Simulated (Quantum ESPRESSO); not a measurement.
# Zn4SeS3 (ordered alloy, x = 0.25, cubic ordering, run in its primitive cell, cell built by hand): band edges, effective masses and transport

Aim: where do the bands of Zn4SeS3 (ordered alloy, x = 0.25, cubic ordering, run in its primitive cell, cell built by hand) have their extrema, how heavy are electrons and holes, and what Seebeck coefficient follows?

Method: DFT PBEsol, scalar-relativistic, plane waves, GBRV ultrasoft pseudopotentials, in Quantum ESPRESSO 7.5.

The structure was built from a prototype and need not be the compound's stable phase.

## Step 1: Set-up

The structure is cubic, space group P-43m (No. 215). Conventional cell: a = 5.474 Å, b = 5.474 Å, c = 5.474 Å, α = 90.00°, β = 90.00°, γ = 90.00°. Se has 4 Zn at 2.37 Å nearest. Nearest to S lie 4 Zn at 2.37 Å. Nearest to Zn lie 1 Se at 2.37 Å and 3 S at 2.37 Å. Farther neighbours and most contacts between anions are not listed.

## Step 2: A first look on a coarse mesh

A cheap first run: it tells metal from semiconductor and sets the mesh and the occupations of what follows.

File probe.in:

```
 &control
    calculation='scf',
    prefix='x',
    outdir='./tmp',
    pseudo_dir='./pseudo',
    tprnfor=.true.,
    tstress=.true.,
    verbosity='high',
 /
 &system
    ibrav=0,
    nat=8,
    ntyp=3,
    ecutwfc=45.0,
    ecutrho=270.0,
    occupations='smearing',
    smearing='gaussian',
    degauss=0.01,
 /
 &electrons
    conv_thr=1.0d-07,
    mixing_beta=0.7,
    electron_maxstep=100,
 /
ATOMIC_SPECIES
 Se     78.9710  Se.upf
 S      32.0600  S.upf
 Zn     65.3800  Zn.upf
CELL_PARAMETERS angstrom
     5.474500000    0.000000000    0.000000000
     0.000000000    5.474500000    0.000000000
     0.000000000    0.000000000    5.474500000
ATOMIC_POSITIONS crystal
 Se     0.000000000   0.000000000   0.000000000
 S      0.000000000   0.500000000   0.500000000
 S      0.500000000   0.000000000   0.500000000
 S      0.500000000   0.500000000   0.000000000
 Zn     0.250000000   0.250000000   0.250000000
 Zn     0.250000000   0.750000000   0.750000000
 Zn     0.750000000   0.250000000   0.750000000
 Zn     0.750000000   0.750000000   0.250000000
K_POINTS automatic
 4 4 4 0 0 0
```

On the command line:

```console
$ OMP_NUM_THREADS=1 mpirun -n 4 pw.x -nk 4 -in probe.in > probe.out
```

The log of the run:

```text
Program PWSCF v.7.5

     This program is part of the open-source Quantum ESPRESSO suite
     for quantum simulation of materials; please cite
         "P. Giannozzi et al., J. Phys.:Condens. Matter 21 395502 (2009);
         "P. Giannozzi et al., J. Phys.:Condens. Matter 29 465901 (2017);
         "P. Giannozzi et al., J. Chem. Phys. 152 154105 (2020);
     in publications or presentations arising from this work. More details at

     Message from routine setup:
     using ibrav=0 with symmetry is DISCOURAGED, use correct ibrav instead

     G-vector sticks info
     --------------------
     sticks:   dense  smooth     PW     G-vecs:    dense   smooth      PW
     Sum        2305    1533    437                82951    45025    7075

     Using Slab Decomposition

     bravais-lattice index     =            0
     lattice parameter (alat)  =      10.3453  a.u.
     unit-cell volume          =    1107.2100 (a.u.)^3
     number of atoms/cell      =            8
     number of atomic types    =            3
     number of electrons       =       104.00
     number of Kohn-Sham states=           62
     kinetic-energy cutoff     =      45.0000  Ry
     charge density cutoff     =     270.0000  Ry
     scf convergence threshold =      1.0E-07
     mixing beta               =       0.7000
     number of iterations used =            8  plain     mixing
     Exchange-correlation= SLA  PW   PSX  PSC
                           (   1   4  10   8   0   0   0)

     celldm(1)=  10.345306  celldm(2)=   0.000000  celldm(3)=   0.000000
     celldm(4)=   0.000000  celldm(5)=   0.000000  celldm(6)=   0.000000

     crystal axes: (cart. coord. in units of alat)
               a(1) = (   1.000000   0.000000   0.000000 )
               a(2) = (   0.000000   1.000000   0.000000 )
               a(3) = (   0.000000   0.000000   1.000000 )

     reciprocal axes: (cart. coord. in units 2 pi/alat)
               b(1) = (  1.000000  0.000000  0.000000 )
               b(2) = (  0.000000  1.000000  0.000000 )
               b(3) = (  0.000000  0.000000  1.000000 )

     PseudoPot. # 1 for Se read from file:
     ./pseudo/Se.upf
     Pseudo is Ultrasoft + core correction, Zval =  6.0
     Using radial grid of  877 points,  6 beta functions with:
                l(1) =   0
                l(2) =   0
                l(3) =   1
                l(4) =   1
                l(5) =   2
                l(6) =   2
     Q(r) pseudized with  8 coefficients,  rinner =    1.300   1.300   1.300
                                                       1.300   1.300

     PseudoPot. # 2 for S  read from file:
     ./pseudo/S.upf
     Pseudo is Ultrasoft + core correction, Zval =  6.0
     Using radial grid of  907 points,  6 beta functions with:
                l(1) =   0
                l(2) =   0
                l(3) =   1
                l(4) =   1
                l(5) =   2
                l(6) =   2
     Q(r) pseudized with  8 coefficients,  rinner =    1.300   1.300   1.300
                                                       1.300   1.300

     PseudoPot. # 3 for Zn read from file:
     ./pseudo/Zn.upf
     Pseudo is Ultrasoft, Zval = 20.0
     Using radial grid of  943 points,  6 beta functions with:
                l(1) =   0
                l(2) =   0
                l(3) =   1
                l(4) =   1
                l(5) =   2
                l(6) =   2
     Q(r) pseudized with  8 coefficients,  rinner =    1.100   1.100   1.100
                                                       1.100   1.100

     atomic species   valence    mass     pseudopotential
     Se                6.00    78.97100     Se( 1.00)
     S                 6.00    32.06000     S ( 1.00)
     Zn               20.00    65.38000     Zn( 1.00)

     24 Sym. Ops. (no inversion) found

                                    s                        frac. trans.

      isym =  1     identity

 cryst.   s( 1) = (     1          0          0      )
                  (     0          1          0      )
                  (     0          0          1      )

 cart.    s( 1) = (  1.0000000  0.0000000  0.0000000 )
                  (  0.0000000  1.0000000  0.0000000 )
                  (  0.0000000  0.0000000  1.0000000 )

      isym =  2     180 deg rotation - cart. axis [0,0,1]

 cryst.   s( 2) = (    -1          0          0      )
                  (     0         -1          0      )
                  (     0          0          1      )

 cart.    s( 2) = ( -1.0000000  0.0000000  0.0000000 )
                  (  0.0000000 -1.0000000  0.0000000 )
                  (  0.0000000  0.0000000  1.0000000 )

      isym =  3     180 deg rotation - cart. axis [0,1,0]

 cryst.   s( 3) = (    -1          0          0      )
                  (     0          1          0      )
                  (     0          0         -1      )

 cart.    s( 3) = ( -1.0000000  0.0000000  0.0000000 )
                  (  0.0000000  1.0000000  0.0000000 )
                  (  0.0000000  0.0000000 -1.0000000 )

      isym =  4     180 deg rotation - cart. axis [1,0,0]

 cryst.   s( 4) = (     1          0          0      )
                  (     0         -1          0      )
                  (     0          0         -1      )

 cart.    s( 4) = (  1.0000000  0.0000000  0.0000000 )
                  (  0.0000000 -1.0000000  0.0000000 )
                  (  0.0000000  0.0000000 -1.0000000 )

      isym =  5     120 deg rotation - cart. axis [-1,-1,-1]

 cryst.   s( 5) = (     0          0          1      )
[...]
cart.    s( 5) = (  0.0000000  1.0000000  0.0000000 )
[...]
isym =  6     120 deg rotation - cart. axis [-1,1,1]

 cryst.   s( 6) = (     0          0         -1      )
[...]
cart.    s( 6) = (  0.0000000 -1.0000000  0.0000000 )
[...]
isym =  7     120 deg rotation - cart. axis [1,1,-1]

 cryst.   s( 7) = (     0          0         -1      )
[...]
cart.    s( 7) = (  0.0000000  1.0000000  0.0000000 )
[...]
isym =  8     120 deg rotation - cart. axis [1,-1,1]

 cryst.   s( 8) = (     0          0          1      )
[...]
cart.    s( 8) = (  0.0000000 -1.0000000  0.0000000 )
[...]
isym =  9     120 deg rotation - cart. axis [1,1,1]

 cryst.   s( 9) = (     0          1          0      )
[...]
cart.    s( 9) = (  0.0000000  0.0000000  1.0000000 )
[...]
isym = 10     120 deg rotation - cart. axis [-1,1,-1]

[...]
11.6527  11.6876  12.5387  12.7002  13.4137  13.4949

     occupation numbers
[...]
0.0000   0.0000   0.0000   0.0000   0.0000   0.0000

          k = 0.0000-0.5000-0.5000 (  5656 PWs)   bands (ev):

  -118.1579-118.1579-118.1579-118.1579 -72.4984 -72.4984 -72.4983 -72.4983
[...]
12.8269  12.8841  13.0577  13.0577  13.4467  13.4467

     occupation numbers
[...]
0.0000   0.0000   0.0000   0.0000   0.0000   0.0000

          k = 0.2500 0.2500 0.2500 (  5638 PWs)   bands (ev):

  -118.1579-118.1579-118.1579-118.1578 -72.4985 -72.4983 -72.4983 -72.4983
[...]
12.2177  12.2177  12.3842  13.2592  13.2822  13.2822

     occupation numbers
[...]
0.0000   0.0000   0.0000   0.0000   0.0000   0.0000

          k = 0.2500 0.2500-0.5000 (  5660 PWs)   bands (ev):

  -118.1579-118.1579-118.1579-118.1579 -72.4985 -72.4984 -72.4983 -72.4983
[...]
12.1506  12.2906  12.4862  12.6159  13.7961  13.8544

     occupation numbers
[...]
0.0000   0.0000   0.0000   0.0000   0.0000   0.0000

          k = 0.2500-0.5000-0.5000 (  5644 PWs)   bands (ev):

  -118.1579-118.1579-118.1579-118.1579 -72.4985 -72.4983 -72.4983 -72.4983
[...]
12.7408  12.8097  12.8116  12.8117  13.5287  13.6189

     occupation numbers
[...]
0.0000   0.0000   0.0000   0.0000   0.0000   0.0000

          k =-0.5000-0.5000-0.5000 (  5616 PWs)   bands (ev):

  -118.1578-118.1578-118.1578-118.1578 -72.4985 -72.4982 -72.4982 -72.4982
[...]
5.5640   5.7609   5.7609   5.7609   9.4556   9.4556   9.4556   9.6406
    13.1583  13.1630  13.1707  13.2367  13.2390  13.2394

     occupation numbers
     1.0000   1.0000   1.0000   1.0000   1.0000   1.0000   1.0000   1.0000
     1.0000   1.0000   1.0000   1.0000   1.0000   1.0000   1.0000   1.0000
     1.0000   1.0000   1.0000   1.0000   1.0000   1.0000   1.0000   1.0000
     1.0000   1.0000   1.0000   1.0000   1.0000   1.0000   1.0000   1.0000
     1.0000   1.0000   1.0000   1.0000   1.0000   1.0000   1.0000   1.0000
     1.0000   1.0000   1.0000   1.0000   1.0000   1.0000   1.0000   1.0000
     1.0000   1.0000   1.0000   1.0000   0.0000   0.0000   0.0000   0.0000
     0.0000   0.0000   0.0000   0.0000   0.0000   0.0000

     the Fermi energy is     7.5551 ev

!    total energy              =   -1960.74601289 Ry
     estimated scf accuracy    <       0.00000007 Ry
     smearing contrib. (-TS)   =      -0.00000000 Ry
     internal energy E=F+TS    =   -1960.74601289 Ry

     The total energy is F=E-TS. E is the sum of the following terms:
     one-electron contribution =   -1835.52414387 Ry
     hartree contribution      =     943.65464051 Ry
     xc contribution           =    -221.54939626 Ry
     ewald contribution        =    -847.32711327 Ry

     convergence has been achieved in   7 iterations

     Forces acting on atoms (cartesian axes, Ry/au):

     atom    1 type  1   force =     0.00000000    0.00000000    0.00000000
     atom    2 type  2   force =     0.00000000    0.00000000    0.00000000
     atom    3 type  2   force =     0.00000000    0.00000000    0.00000000
     atom    4 type  2   force =     0.00000000    0.00000000    0.00000000
     atom    5 type  3   force =     0.01489317    0.01489317    0.01489317
     atom    6 type  3   force =     0.01489317   -0.01489317   -0.01489317
     atom    7 type  3   force =    -0.01489317    0.01489317   -0.01489317
     atom    8 type  3   force =    -0.01489317   -0.01489317    0.01489317
     The non-local contrib.  to forces
     atom    1 type  1   force =     0.00000000    0.00000000    0.00000000
     atom    2 type  2   force =     0.00000000    0.00000000    0.00000000
     atom    3 type  2   force =     0.00000000    0.00000000    0.00000000
     atom    4 type  2   force =     0.00000000    0.00000000    0.00000000
     atom    5 type  3   force =     0.01462262    0.01462262    0.01462262
     atom    6 type  3   force =     0.01462262   -0.01462262   -0.01462262
     atom    7 type  3   force =    -0.01462262    0.01462262   -0.01462262
     atom    8 type  3   force =    -0.01462262   -0.01462262    0.01462262
     The ionic contribution  to forces
[...]
The local contribution  to forces
[...]
The core correction contribution to forces
[...]
The Hubbard contrib.    to forces
[...]
The SCF correction term to forces
     atom    1 type  1   force =     0.00000000    0.00000000    0.00000000
     atom    2 type  2   force =    -0.00000000   -0.00000000    0.00000000
     atom    3 type  2   force =    -0.00000000    0.00000000    0.00000000
     atom    4 type  2   force =    -0.00000000    0.00000000    0.00000000
     atom    5 type  3   force =    -0.00020395   -0.00020395   -0.00020395
     atom    6 type  3   force =    -0.00020395    0.00020395    0.00020395
     atom    7 type  3   force =     0.00020395   -0.00020395    0.00020395
     atom    8 type  3   force =     0.00020395    0.00020395   -0.00020395

     Total force =     0.051591     Total SCF correction =     0.000707

     Computing stress (Cartesian axis) and pressure

          total   stress  (Ry/bohr**3)                   (kbar)     P=      -18.38
  -0.00012494   0.00000000   0.00000000          -18.38        0.00        0.00
   0.00000000  -0.00012494   0.00000000            0.00      -18.38        0.00
   0.00000000   0.00000000  -0.00012494            0.00        0.00      -18.38

     kinetic stress (kbar)  16882.79      0.00      0.00
                                0.00  16882.79      0.00
                                0.00      0.00  16882.79

     local   stress (kbar) -14011.25     -0.00     -0.00
                               -0.00 -14011.25     -0.00
                               -0.00     -0.00 -14011.25

     nonloc. stress (kbar)    911.56      0.00      0.00
                                0.00    911.56      0.00
                                0.00      0.00    911.56

     hartree stress (kbar)  41791.65     -0.00      0.00
                               -0.00  41791.65      0.00
                                0.00      0.00  41791.65

     exc-cor stress (kbar)  -3182.12      0.00      0.00
                                0.00  -3182.12      0.00
                                0.00      0.00  -3182.12

     corecor stress (kbar)  -4885.43     -0.00     -0.00
                               -0.00  -4885.43      0.00
                               -0.00      0.00  -4885.43

     ewald   stress (kbar) -37525.59      0.00      0.00
                                0.00 -37525.59      0.00
                                0.00      0.00 -37525.59

     hubbard stress (kbar)      0.00      0.00      0.00
                                0.00      0.00      0.00
                                0.00      0.00      0.00

     DFT-D   stress (kbar)      0.00      0.00      0.00
[...]
XDM     stress (kbar)      0.00      0.00      0.00
[...]
dft-nl  stress (kbar)      0.00      0.00      0.00
                                0.00      0.00      0.00
                                0.00      0.00      0.00

     TS-vdW  stress (kbar)      0.00      0.00      0.00
                                0.00      0.00      0.00
                                0.00      0.00      0.00

     MDB     stress (kbar)      0.00      0.00      0.00
                                0.00      0.00      0.00
                                0.00      0.00      0.00

     3D-RISM stress (kbar)      0.00      0.00      0.00
                                0.00      0.00      0.00
                                0.00      0.00      0.00

     Writing all to output data dir ./tmp/x.save/ :
     XML data file, charge density, pseudopotentials, collected wavefunctions

   JOB DONE.
```

Elapsed: 30 s, on 4 MPI ranks of Arm Neoverse V1, shared host; peak memory 0.2 GiB; 2 min of CPU time.

A gap read on the k-mesh alone can miss the band edges.

This step gave:

```yaml
free_energy: -26677.3085 eV
energy_per_atom: -3334.6636 eV
volume_per_atom: 20.51 Å³
pressure: -1.838 GPa
gap_on_the_ground_state_mesh: 1.750 eV
```

Force by atom:

```csv
atom,x (eV/Å),y (eV/Å),z (eV/Å),size
Se1,0.000,0.000,0.000,0.000
S2,0.000,0.000,0.000,0.000
S3,0.000,0.000,0.000,0.000
S4,0.000,0.000,0.000,0.000
Zn5,0.383,0.383,0.383,0.663
Zn6,0.383,-0.383,-0.383,0.663
Zn7,-0.383,0.383,-0.383,0.663
Zn8,-0.383,-0.383,0.383,0.663
```

The cell starts stretched (-1.8 GPa), and the mesh shows a gap of 1.75 eV.

(Part 1 of 6 ends here.)

[Launcher and loader lines and one remark on files are left out of these logs.]

[Logs are printed without paths, hosts, clocks, repeated set-up lines and the standing remarks that a program may print on its own settings, such as how far it seeks lower states.]

[Hosts, paths, dates, database ids (printed as entryN), source tags and the programs' standing remarks are cut or masked in the printed files.]
